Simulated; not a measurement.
## Simulated STM of Al(100)-c(2x2)-Li, hollow site

What would an STM show on Al(100)-c(2x2)-Li, hollow site at several biases?

Main program and level: unnamed code; plane-wave DFT, PBEsol, built-in PAW, in the first sound run; inputs show where later runs differ.

Report form: the programs' logs are mostly left out.

## Step 1: Set-up

The cell holds 9 atoms: 8 Al and 1 Li. Cell: a = 4.050 Å, b = 4.050 Å, c = 24.607 Å, α = 90.0°, β = 90.0°, γ = 90.0°. Vacuum lies along c.

## Step 2: Relaxation

The structure is relaxed first, because levels and dipoles at a surface follow the positions of the outer atoms.

File input.yaml:

```yaml
crystal:
  lattice:
    - [4.05, 0.0, 0.0]
    - [0.0, 4.05, 0.0]
    - [0.0, 0.0, 24.6071484915]
  atoms:
    - { symbol: Al, position: [0.0, 0.5, 0.3454280777] }
    - { symbol: Al, position: [0.5, 0.0, 0.3454280777] }
    - { symbol: Al, position: [0.0, 0.0, 0.4277212373] }
    - { symbol: Al, position: [0.5, 0.5, 0.4277212373] }
    - { symbol: Al, position: [0.0, 0.5, 0.510014397] }
    - { symbol: Al, position: [0.5, 0.0, 0.510014397] }
    - { symbol: Al, position: [0.0, 0.0, 0.5923075567] }
    - { symbol: Al, position: [0.5, 0.5, 0.5923075567] }
    - { symbol: Li, position: [0.5, 0.0, 0.6545719223] }
kpoints:
  mp_grid: { grid: [7, 7, 1] }
hamiltonian:
  xc: pbesol
scf:
  occupations: { method: fermi_dirac, width: 0.1 }
  convergence: { dr2_threshold: 1.0e-08 }
efield:
  axis: 3
  dipole_correction: true
  ramp_position: 0.97
  ramp_width: 0.06
relax:
  f_tol: 0.015
  max_steps: 90
  constraints: [{ sites: [0, 1, 2, 3] }]
output:
  write_potential: true
  write_density: true
  volumetric_format: npy
```

Started as:

```sh
$ dft run input.yaml --threads 2 --pin off --max-ram 3072MiB --backend cpu --events-out ev --progress --plain --runs-dir out
```

It took 5.3 s on 2 threads of AMD EPYC 9R45, shared host; peak memory 0.61 GiB; 10 s of CPU time.

Step by step:

| step | energy less that of the first step (eV) | largest force component (eV/Å) |
| --- | --- | --- |
| 1 | 0.0000 | 0.9426 |
| 2 | -0.1356 | 0.2429 |
| 3 | -0.1523 | 0.0205 |
| 4 | -0.1525 | 0.0047 |

The run keeps the 8 symmetry operations that it works with, so distortions that break them were not tested.

The atoms that moved most (Å):

```
atom     dx     dy     dz  length
 Li9  0.000  0.000  0.359   0.359
 Al5  0.000  0.000  0.030   0.030
 Al6  0.000  0.000  0.024   0.024
 Al8  0.000  0.000  0.010   0.010
 Al7  0.000  0.000  0.010   0.010
```

Numbers from this step:

```yaml
energy_at_zero_smearing: -4397.4559 eV
work_function_upper_face: 2.209 eV
work_function_lower_face: 4.321 eV
dipole_along_the_normal: 0.1915 e·Å
step_between_the_vacuum_levels: -2.113 eV
```

The relaxation took 4 steps and lowered the energy by 0.15 eV; the largest force on the free atoms ends at 0.0047 eV/Å.

The work function of the upper face is 2.21 eV.

## Step 3: Band densities for the images

This step: plane-wave DFT, PBEsol, built-in PAW; Tersoff-Hamann images.

In the Tersoff-Hamann model the current follows the density of the states between the Fermi level and the bias, at the tip's place. That density is a faint tail, so the mesh is dense, empty bands are added and converged tightly, and narrow windows give the spectrum.

File input.yaml:

```yaml
crystal:
  lattice:
    - [4.05, 0.0, 0.0]
    - [0.0, 4.05, 0.0]
    - [0.0, 0.0, 24.6071484915]
  atoms:
    - { symbol: Al, position: [0.0, 0.5, 0.3454280777] }
    - { symbol: Al, position: [0.5, 0.0, 0.3454280777] }
    - { symbol: Al, position: [0.0, 0.0, 0.4277212373] }
    - { symbol: Al, position: [0.5, 0.5, 0.4277212373] }
    - { symbol: Al, position: [0.0, 0.5, 0.5112132772] }
    - { symbol: Al, position: [0.5, 0.0, 0.5109729919] }
    - { symbol: Al, position: [0.0, 0.0, 0.592724569] }
    - { symbol: Al, position: [0.5, 0.5, 0.592724569] }
    - { symbol: Li, position: [0.5, 0.0, 0.6691670361] }
kpoints:
  mp_grid: { grid: [16, 16, 1] }
hamiltonian:
  xc: pbesol
scf:
  occupations: { method: fermi_dirac, width: 0.05 }
  convergence: { dr2_threshold: 1.0e-09 }
  n_extra_bands: 20
efield:
  axis: 3
  dipole_correction: true
  ramp_position: 0.97
  ramp_width: 0.06
output:
  band_densities:
    - { e_range: [-0.1, 0] }
    - { e_range: [-0.5, 0] }
    - { e_range: [-1.0, 0] }
    - { e_range: [0, 0.1] }
    - { e_range: [0, 0.5] }
    - { e_range: [0, 1.0] }
    - { e_range: [-2.0, -1.8] }
    - { e_range: [-1.8, -1.6] }
    - { e_range: [-1.6, -1.4] }
    - { e_range: [-1.4, -1.2] }
    - { e_range: [-1.2, -1.0] }
    - { e_range: [-1.0, -0.8] }
    - { e_range: [-0.8, -0.6] }
    - { e_range: [-0.6, -0.4] }
    - { e_range: [-0.4, -0.2] }
    - { e_range: [-0.2, 0.0] }
    - { e_range: [0.0, 0.2] }
    - { e_range: [0.2, 0.4] }
    - { e_range: [0.4, 0.6] }
    - { e_range: [0.6, 0.8] }
    - { e_range: [0.8, 1.0] }
    - { e_range: [1.0, 1.2] }
    - { e_range: [1.2, 1.4] }
    - { e_range: [1.4, 1.6] }
    - { e_range: [1.6, 1.8] }
    - { e_range: [1.8, 2.0] }
  band_residual_tolerance: 0.0001
  dos: { projected: true, e_range: [-5, 4] }
  write_potential: true
  write_density: true
  volumetric_format: npy
```

It took 12 s on 2 threads; peak memory 1.1 GiB; 24 s of CPU time.

Numbers from this step:

* energy at zero smearing: -4397.4939 eV
* work function, upper face: 2.169 eV
* work function, lower face: 4.303 eV
* dipole along the normal: 0.1935 e·Å
* decay constant at -0.1 V: 0.6437 Å⁻¹
* decay constant at -0.5 V: 0.6636 Å⁻¹
* decay constant at -1 V: 0.6800 Å⁻¹
* decay constant at +0.1 V: 0.6377 Å⁻¹
* decay constant at +0.5 V: 0.6430 Å⁻¹
* decay constant at +1 V: 0.6401 Å⁻¹
* step between the vacuum levels: -2.134 eV

Tip height over the top atom over a1 and a2. Constant current at the density 1.561e-03 e/Å^3, sample bias +1 V.

Ten even steps from '0' (3.41 Å) to '9' (3.57 Å), each cell a mean:
```
555666778889999999998887766655
555566677889999999998877666555
445555667788899999888776655554
444445566778888888887766554444
333344556677788888777665544333
222333445566777777766554433322
112223344556666766665544332221
111122334455666666655443322111
000111233445556665554433211100
000011223344555555544332211000
000001223344555555544332210000
000011223344555555544332211000
000011223445555655554432211000
001112234455566666555443221110
111223344556666666665544332211
222233445566777777766554433222
333344455667778887776655444333
344445566777888888877766554444
444555667788899999888776655544
555556677888999999988877665555
555566777889999999998877766555
555666778889999999998887766655
```
Columns: a1 from 0 to 0.967; rows upwards: a2 from 0 to 0.967.

Tip height over the top atom over a1 and a2. Constant current at the density 1.350e-04 e/Å^3, sample bias -0.1 V.

Values in Å, 12 rows by 16 columns, each cell a mean:
```
3.50 3.50 3.51 3.52 3.53 3.54 3.55 3.55 3.55 3.55 3.54 3.53 3.52 3.51 3.51 3.50
3.49 3.49 3.50 3.51 3.52 3.53 3.54 3.54 3.54 3.54 3.53 3.53 3.51 3.50 3.50 3.49
3.47 3.48 3.49 3.49 3.51 3.52 3.52 3.53 3.53 3.53 3.52 3.51 3.50 3.49 3.48 3.48
3.46 3.46 3.47 3.48 3.49 3.50 3.51 3.52 3.52 3.51 3.51 3.50 3.49 3.48 3.47 3.46
3.44 3.45 3.46 3.47 3.48 3.49 3.50 3.51 3.51 3.50 3.50 3.49 3.47 3.46 3.45 3.45
3.44 3.44 3.45 3.46 3.47 3.48 3.50 3.50 3.50 3.50 3.49 3.48 3.47 3.46 3.45 3.44
3.44 3.44 3.45 3.46 3.47 3.49 3.50 3.50 3.50 3.50 3.49 3.48 3.47 3.46 3.45 3.44
3.45 3.45 3.46 3.47 3.48 3.49 3.50 3.51 3.51 3.51 3.50 3.49 3.48 3.47 3.46 3.45
3.46 3.47 3.48 3.49 3.50 3.51 3.52 3.52 3.52 3.52 3.51 3.50 3.49 3.48 3.47 3.47
3.48 3.48 3.49 3.50 3.51 3.52 3.53 3.54 3.54 3.53 3.53 3.52 3.51 3.50 3.49 3.48
3.50 3.50 3.50 3.51 3.52 3.53 3.54 3.55 3.55 3.54 3.54 3.53 3.52 3.51 3.50 3.50
3.50 3.50 3.51 3.52 3.53 3.54 3.55 3.55 3.55 3.55 3.54 3.53 3.52 3.51 3.51 3.50
```
Columns: a1 from 0 to 0.967; rows upwards: a2 from 0 to 0.967.

Tip height over the top atom over a1 and a2. Constant current at the density 1.640e-04 e/Å^3, sample bias -0.5 V.

Ten even steps from '_' (3.44 Å) to '@' (3.54 Å), each cell a mean:
```
**********######%%%%@@@@@@@@@@@@@@@@@@@@@@%%%%######********
************####%%%%%%@@@@@@@@@@@@@@@@@@%%%%%%####**********
++++++++******####%%%%%%@@@@@@@@@@@@@@%%%%%%####******++++++
======++++++****######%%%%%%%%%%%%%%%%%%######****++++++====
----======++++++****####%%%%%%%%%%%%%%####****++++++======--
::::------====++++****########%%########****++++====------::
::::::::::----==++++******##########******++++==----::::::::
........::::----==++++******######******++++==----::::......
______....::::--====++++**************++++====--::::....____
________....::----====++++**********++++====----::....______
________....::::--====++++**********++++====--::::....______
________....::----====++++**********++++====----::....______
______....::::----==++++**************++++==----::::....____
........::::----====++++******##******++++====----::::......
....::::::----====++******##########******++====----::::::..
::::::----====++++****##################****++++====----::::
------======++++****######%%%%%%%%%%######****++++======----
========++++******####%%%%%%%%%%%%%%%%%%####******++++======
++++++++++****######%%%%%%@@@@@@@@@@%%%%%%######****++++++++
++++********######%%%%@@@@@@@@@@@@@@@@@@%%%%######********++
**********######%%%%@@@@@@@@@@@@@@@@@@@@@@%%%%######********
**********######%%%%@@@@@@@@@@@@@@@@@@@@@@%%%%######********
```
Columns: a1 from 0 to 0.967; rows upwards: a2 from 0 to 0.967.

Tip height over the top atom over a1 and a2. Constant current at the density 1.752e-04 e/Å^3, sample bias -1 V.

Ten even steps from '0' (3.445 Å) to '9' (3.534 Å), each cell a mean:
```
777777788899999999999888777777
666677788899999999999888777666
666666778888999999988887766666
555556677788899999888777665555
444455566778888888887766555444
333344556677788888777665544333
222233445667777877776654433222
111223344566777777766544332211
000112334556677777665543321100
000012234456677777665443221000
000011234455667776655443211000
000011234456677777665443211000
000112234556677777665543221100
111122344566677777666544322111
222233445566777777766554433222
223334455677788888777655443332
444445566777888888877766554444
445556667788889998888776665554
555666777888999999988877766655
666677778889999999998887777666
777777788899999999999888777777
777777888999999999999988877777
```
Columns: a1 from 0 to 0.967; rows upwards: a2 from 0 to 0.967.

Density over a1 and a2. Constant height 3.5 Å over the top atom, sample bias -0.5 V.

Ten even steps from '_' (1.53 × 1e-4 e/Å³) to '@' (1.73 × 1e-4 e/Å³), each cell a mean:
```
************####%%%%%%@@@@@@@@@@@@@@@@@@%%%%%%####**********
++++++++******####%%%%@@@@@@@@@@@@@@@@@@%%%%####******++++++
++++++++++******####%%%%%%@@@@@@@@@@%%%%%%####******++++++++
==========++++****####%%%%%%%%%%%%%%%%%%####****++++========
--------====++++****######%%%%%%%%%%######****++++====------
::::::------====++++****##############****++++====------::::
......::::----====++++******######******++++====----::::....
........::::----====++++**************++++====----::::......
______......::----====++++**********++++====----::......____
________....::::----==++++++******++++++==----::::....______
__________..::::----====++++******++++====----::::..________
________....::::----==++++++******++++++==----::::....______
________....::::--====++++**********++++====--::::....______
____......::::----==++++**************++++==----::::......__
......::::::--====++++******######******++++====--::::::....
::::::::----====++++****##############****++++====----::::::
--------======++++****######%%%%%%######****++++======------
==========++++****######%%%%%%%%%%%%%%######****++++========
======++++++****####%%%%%%@@@@@@@@@@%%%%%%####****++++++====
++++++++******####%%%%%%@@@@@@@@@@@@@@%%%%%%####******++++++
++++********####%%%%%%@@@@@@@@@@@@@@@@@@%%%%%%####********++
************####%%%%%%@@@@@@@@@@@@@@@@@@%%%%%%####**********
```
Columns: a1 from 0 to 0.967; rows upwards: a2 from 0 to 0.967.

Table of local density of states 4 A over the top atom by energy, zero at the Fermi level; values in e/(Å³ eV):

| energy (eV) | mean over the cell | over Li (atom 9) | over Al (atom 7) |
| --- | --- | --- | --- |
| -1.90 | 1.2e-5 | 1.2e-5 | 1.3e-5 |
| -1.70 | 4.2e-6 | 4.1e-6 | 4.4e-6 |
| -1.50 | 1.3e-5 | 1.3e-5 | 1.3e-5 |
| -1.30 | 9.7e-6 | 8.3e-6 | 1.0e-5 |
| -1.10 | 9.4e-6 | 1.0e-5 | 9.7e-6 |
| -0.90 | 8.2e-6 | 8.2e-6 | 8.7e-6 |
| -0.70 | 1.1e-5 | 9.3e-6 | 1.1e-5 |
| -0.50 | 1.2e-5 | 8.7e-6 | 1.3e-5 |
| -0.30 | 1.0e-5 | 1.1e-5 | 1.1e-5 |
| -0.10 | 4.1e-4 | 4.2e-4 | 4.1e-4 |
| -0.05 | 7.2e-4 | 7.5e-4 | 7.2e-4 |
| 0.05 | 0.00111 | 0.00116 | 0.00112 |
| 0.10 | 9.6e-4 | 0.00100 | 9.6e-4 |
| 0.30 | 8.4e-4 | 8.8e-4 | 8.5e-4 |
| 0.50 | 8.4e-4 | 9.1e-4 | 8.5e-4 |
| 0.70 | 8.0e-4 | 8.7e-4 | 8.0e-4 |
| 0.90 | 7.2e-4 | 7.7e-4 | 7.2e-4 |
| 1.10 | 9.4e-4 | 0.00108 | 9.5e-4 |
| 1.30 | 9.2e-4 | 0.00109 | 9.3e-4 |
| 1.50 | 0.00172 | 0.00194 | 0.00172 |
| 1.70 | 0.00444 | 0.00467 | 0.00447 |
| 1.90 | 0.00332 | 0.00378 | 0.00333 |

States from 0 to 0.5 eV. Planar mean of the window's density against height over the top atom:

| height over the top atom (Å) | planar mean of the window's density (e/Å³) |
| --- | --- |
| 1.50 | 0.00707 |
| 1.75 | 0.00591 |
| 2.00 | 0.00479 |
| 2.25 | 0.00378 |
| 2.50 | 0.00292 |
| 2.75 | 0.00222 |
| 3.00 | 0.00167 |
| 3.25 | 0.00124 |
| 3.50 | 9.1e-4 |
| 3.75 | 6.7e-4 |
| 4.00 | 4.8e-4 |
| 4.25 | 3.5e-4 |
| 4.50 | 2.5e-4 |
| 4.75 | 1.8e-4 |
| 5.00 | 1.3e-4 |
| 5.25 | 9.0e-5 |
| 5.50 | 6.3e-5 |
| 5.75 | 4.4e-5 |
| 6.00 | 3.1e-5 |
| 6.25 | 2.1e-5 |
| 6.50 | 1.5e-5 |
| 6.75 | 9.9e-6 |

Projected DOS per atom over height of the atomic layer and energy from the Fermi level. Layers: Al2 Al2 Al2 Al2 Li from below.

Ten even steps from '0' (0.010 states/eV) to '9' (0.629 states/eV), each cell a mean:
```
87763
77663
98983
86765
87786
86785
65557
76685
85586
96698
75570
75580
75570
85581
85591
75670
55560
65570
54460
55560
55460
34440
```
Columns: height of the atomic layer (Å) from 8.5 to 16.5; rows upwards: energy from the Fermi level (eV) from -4.97 to 3.92.

Band density in the ca plane at fractional y = 0.000, with atoms of Al and Li within 0.2 Å of it.

Values in units of 1e-3 Å⁻³, 6 rows by 16 columns, each cell a mean:
```
1.3 1.5 2.3 1.7 2.5 2.7 3.3 1.4 2.8 1.8 1.2 0.5 0.2 0.0 0.0 0.0
2.5 2.0 3.1 2.8 2.7 2.7 2.6 2.3 2.2 1.7 1.4 0.6 0.2 0.1 0.0 0.0
2.9 1.0 3.3 2.4 2.6 1.0 1.6 1.8 1.7 1.6 1.5 0.6 0.2 0.1 0.0 0.0
3.0 1.3 3.3 2.4 2.7 1.4 1.8 1.9 1.7 1.5 1.5 0.6 0.2 0.1 0.0 0.0
2.1 1.9 3.0 2.7 2.6 2.8 2.9 2.3 2.4 1.8 1.3 0.6 0.2 0.1 0.0 0.0
1.2 1.4 2.0 1.2 2.5 2.6 3.3 1.0 2.8 1.8 1.2 0.5 0.2 0.0 0.0 0.0
```
Columns run along c (16.0 Å, from fractional 0.31 to 0.96 of the cell), rows up along a (4.0 Å). Atoms in or near the plane, at fractional coordinates: Al at (0.35, 0.50), Al at (0.43, 0.00), Al at (0.51, 0.50), Al at (0.59, 0.00), Li at (0.67, 0.50).

Band density in the ca plane at fractional y = 0.000, with atoms of Al and Li within 0.2 Å of it.

Ten steps, logarithmic in the rise over the least value, from '0' (0.00 × 1e-2 Å⁻³) to '9' (1.79 × 1e-2 Å⁻³), each cell a mean:
```
78877898678998889996689988765543221100000000
78888899889998889998899988765543221100000000
89999999999999999999999987765543221100000000
99988999888999889988888877665543221100000000
99767999888998678888888777655543221100000000
99767999888997678887888778655543221100000000
99878999888998788888888877665543221100000000
99999999989999999998999887665543221100000000
88988899999999899999999987765543221100000000
78888898779998889997799988765543221100000000
77777887668998889986589988765543221100000000
```
Columns run along c (16.0 Å, from fractional 0.31 to 0.96 of the cell), rows up along a (4.0 Å). Atoms in or near the plane, at fractional coordinates: Al at (0.35, 0.50), Al at (0.43, 0.00), Al at (0.51, 0.50), Al at (0.59, 0.00), Li at (0.67, 0.50).

Band density in the ca plane at fractional y = 0.000, with atoms of Al and Li within 0.2 Å of it.

Ten steps, logarithmic in the rise over the least value, from '0' (0.00 × 1e-2 Å⁻³) to '9' (3.42 × 1e-2 Å⁻³), each cell a mean:
```
78888898778998889986689987765432211000000000
78888899889998889998899987765432211000000000
89999999999999999999999987665432211000000000
99988999888999889988888877655432211000000000
99767998888998678887888777554432211000000000
99767898888997678887888778644432211000000000
99878998888998789888888877554432211000000000
89999999999999999988999887655432211000000000
88998899999999999999999987765432211000000000
78888898789998889997799987765432211000000000
77877887668998889986689987765432211000000000
```
Columns run along c (16.0 Å, from fractional 0.31 to 0.96 of the cell), rows up along a (4.0 Å). Atoms in or near the plane, at fractional coordinates: Al at (0.35, 0.50), Al at (0.43, 0.00), Al at (0.51, 0.50), Al at (0.59, 0.00), Li at (0.67, 0.50).

By hand: a state at energy E under a flat barrier decays with κ = 0.512 √(barrier in eV) Å⁻¹. For the window at +0.1 V the mean barrier is 2.17 − (+0.05) = 2.12 eV, so κ = 0.75 Å⁻¹ for states at the zone centre; the fit gives 0.64 Å⁻¹. It is smaller, as where the barrier has not reached its full height so near the surface.

Over the biases and setpoints the corrugation runs from 0.089 to 0.16 Å.

[end of part 1 of 2]

[Logs are printed without paths, hosts, clocks, repeated set-up lines and the standing remarks that a program may print on its own settings, such as how far it seeks lower states.]

[Hosts, paths, dates, database ids (printed as entryN), source tags and the programs' standing remarks are cut or masked in the printed files.]
